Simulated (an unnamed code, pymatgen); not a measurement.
# What does VInSi look like in a diffractometer?

```cif
data_sample
_cell_length_a 3.27596
_cell_length_b 3.27596
_cell_length_c 9.97869
_cell_angle_alpha 90.0000
_cell_angle_beta 90.0000
_cell_angle_gamma 90.0000
_space_group_name_H-M_alt 'P4/nmm'
_space_group_IT_number 129
loop_
_space_group_symop_operation_xyz
  'x,y,z'
  '-y+1/2,x+1/2,z'
  '-x,-y,z'
  'y+1/2,-x+1/2,z'
  'x+1/2,-y+1/2,-z'
  '-y,-x,-z'
  '-x+1/2,y+1/2,-z'
  'y,x,-z'
  '-x+1/2,-y+1/2,-z'
  'y,-x,-z'
  'x+1/2,y+1/2,-z'
  '-y,x,-z'
  '-x,y,z'
  'y+1/2,x+1/2,z'
  'x,-y,z'
  '-y+1/2,-x+1/2,z'
loop_
_atom_site_label
_atom_site_type_symbol
_atom_site_fract_x
_atom_site_fract_y
_atom_site_fract_z
_atom_site_occupancy
  In1 In 0.000000 0.500000 0.73287 1
  V1 V 0.000000 0.500000 0.44831 1
  Si1 Si 0.500000 0.500000 0.000000 1
```

The structure is made up (other elements in a known structure type) and was relaxed with DFT (PBEsol) in that symmetry; it need not be stable.

Give the powder pattern for Co Kα (mean) X-rays, λ = 1.79026 Å, 2θ from 5° to 80° (lines of intensity 0.1 or more; no thermal factor).

| 2θ (°) | d (Å) | I | hkl |
| --- | --- | --- | --- |
| 10.293 | 9.9787 | 35.6 | 001 |
| 20.671 | 4.9893 | 13.6 | 002 |
| 31.223 | 3.3262 | 4.2 | 003 |
| 33.427 | 3.1125 | 98.1 | 101 |
| 38.159 | 2.7384 | 0.2 | 102 |
| 42.055 | 2.4947 | 29.0 | 004 |
| 45.103 | 2.3340 | 100.0 | 103 |
| 45.464 | 2.3165 | 40.4 | 110 |
| 46.744 | 2.2565 | 30.2 | 111 |
| 50.433 | 2.1010 | 33.2 | 112 |
| 53.298 | 1.9957 | 0.6 | 005 |
| 53.617 | 1.9847 | 24.0 | 104 |
| 56.185 | 1.9009 | 0.8 | 113 |
| 63.363 | 1.7044 | 4.3 | 105 |
| 63.650 | 1.6975 | 12.8 | 114 |
| 65.126 | 1.6631 | 2.5 | 006 |
| 66.252 | 1.6380 | 25.6 | 200 |
| 67.256 | 1.6163 | 1.2 | 201 |
| 70.224 | 1.5563 | 2.7 | 202 |
| 72.602 | 1.5120 | 7.8 | 115 |
| 74.258 | 1.4830 | 0.7 | 106 |
| 75.056 | 1.4695 | 1.5 | 203 |
| 76.273 | 1.4495 | 18.9 | 211 |
| 77.795 | 1.4255 | 4.2 | 007 |

The strongest lines are 103 at 45.10°, 101 at 33.43° and 110 at 45.46°. Calculated with pymatgen: kinematic powder X-ray diffraction, neutral independent atoms without anomalous dispersion, Lorentz-polarisation factor of an unpolarised beam without monochromator.

Intensity goes as |F|² × multiplicity × Lorentz-polarisation factor, with F = Σ f exp(−B s²) × Σ exp 2πi(hx + ky + lz) over the elements, s = sin θ/λ (f in electrons):

| hkl | s (Å⁻¹) | In: f·T × phase sum | V: f·T × phase sum | Si: f·T × phase sum | abs F | m | LP | I |
| --- | --- | --- | --- | --- | --- | --- | --- | --- |
| 103 | 0.214 | 38.82 × (0.00+1.90i) | 16.55 × (0.00+1.65i) | 9.42 × (0.00) | 101.0 | 8 | 11.0 | 100.0 |
| 113 | 0.263 | 36.00 × (-0.63) | 15.03 × (1.12) | 8.66 × (2.00) | 11.4 | 8 | 6.7 | 0.8 |
| 004 | 0.200 | 39.63 × (1.82) | 16.99 × (0.54) | 9.68 × (2.00) | 100.5 | 2 | 12.9 | 29.0 |

For 103, |F| is 78 % of what all atoms in phase would give; for 113 it is 10 %.

Give the powder pattern for neutrons of λ = 1.1545 Å (absorption by In left out), 2θ from 0° to 60° (lines of intensity 0.1 or more; isotropic B of 1.46 Å² (In), 1.47 Å² (V) and 1.52 Å² (Si)).

| 2θ (°) | d (Å) | I | hkl |
| --- | --- | --- | --- |
| 6.633 | 9.9787 | 100.0 | 001 |
| 19.988 | 3.3262 | 20.4 | 003 |
| 21.376 | 3.1125 | 38.6 | 101 |
| 24.338 | 2.7384 | 2.0 | 102 |
| 26.758 | 2.4947 | 20.7 | 004 |
| 28.638 | 2.3340 | 15.0 | 103 |
| 28.860 | 2.3165 | 0.1 | 110 |
| 29.645 | 2.2565 | 19.7 | 111 |
| 31.893 | 2.1010 | 67.0 | 112 |
| 33.625 | 1.9957 | 0.9 | 005 |
| 33.817 | 1.9847 | 1.5 | 104 |
| 35.356 | 1.9009 | 5.2 | 113 |
| 39.594 | 1.7044 | 8.8 | 105 |
| 39.761 | 1.6975 | 0.2 | 114 |
| 40.619 | 1.6631 | 0.1 | 006 |
| 41.270 | 1.6380 | 16.2 | 200 |
| 41.848 | 1.6163 | 8.4 | 201 |
| 44.888 | 1.5120 | 16.9 | 115 |
| 45.816 | 1.4830 | 3.3 | 106 |
| 46.261 | 1.4695 | 12.9 | 203 |
| 46.936 | 1.4495 | 13.7 | 211 |
| 47.774 | 1.4255 | 4.2 | 007 |
| 48.491 | 1.4057 | 0.9 | 212 |
| 49.870 | 1.3692 | 20.2 | 204 |
| 50.590 | 1.3510 | 17.2 | 116 |
| 51.004 | 1.3408 | 8.1 | 213 |
| 52.414 | 1.3071 | 2.2 | 107 |
| 54.247 | 1.2661 | 1.1 | 205 |
| 54.379 | 1.2633 | 1.0 | 214 |
| 55.134 | 1.2473 | 3.4 | 008 |
| 56.780 | 1.2141 | 0.6 | 117 |
| 58.521 | 1.1810 | 6.9 | 215 |
| 59.292 | 1.1670 | 0.2 | 206 |
| 59.366 | 1.1657 | 1.9 | 108 |
| 59.787 | 1.1582 | 6.6 | 220 |

The strongest lines are 001 at 6.63°, 112 at 31.89° and 101 at 21.38°. These are simulated lines (pymatgen; kinematic powder neutron diffraction, constant wavelength, bound coherent scattering lengths of natural elements, Lorentz factor 1/(sin² θ cos θ), nuclear scattering alone).

Scattering powers: In Z = 49, b = 4.065 fm, V Z = 23, b = -0.3824 fm and Si Z = 14, b = 4.1491 fm. V scatters neutrons with a negative length.

Natural In absorbs thermal neutrons strongly, which the calculation leaves out; a real measurement needs a thin or isotope-enriched sample.

Wall times of the underlying runs (VInSi), all on 4 threads of Arm Neoverse V1, shared host:

| program | run | level | atoms | k-mesh | cutoff | wall time |
| --- | --- | --- | --- | --- | --- | --- |
| pymatgen | X-ray powder pattern | – | – | – | – | 1.7 s |
| pymatgen | neutron powder pattern | – | – | – | – | 1.8 s |
| unnamed code | cell relaxation | PBEsol, spin-polarised | 6 | 8×8×4 | 420 eV | 94 s |

[Logs are printed without paths, hosts, clocks, repeated set-up lines and the standing remarks that a program may print on its own settings, such as how far it seeks lower states.]

[A formula made up here can match a known compound.]
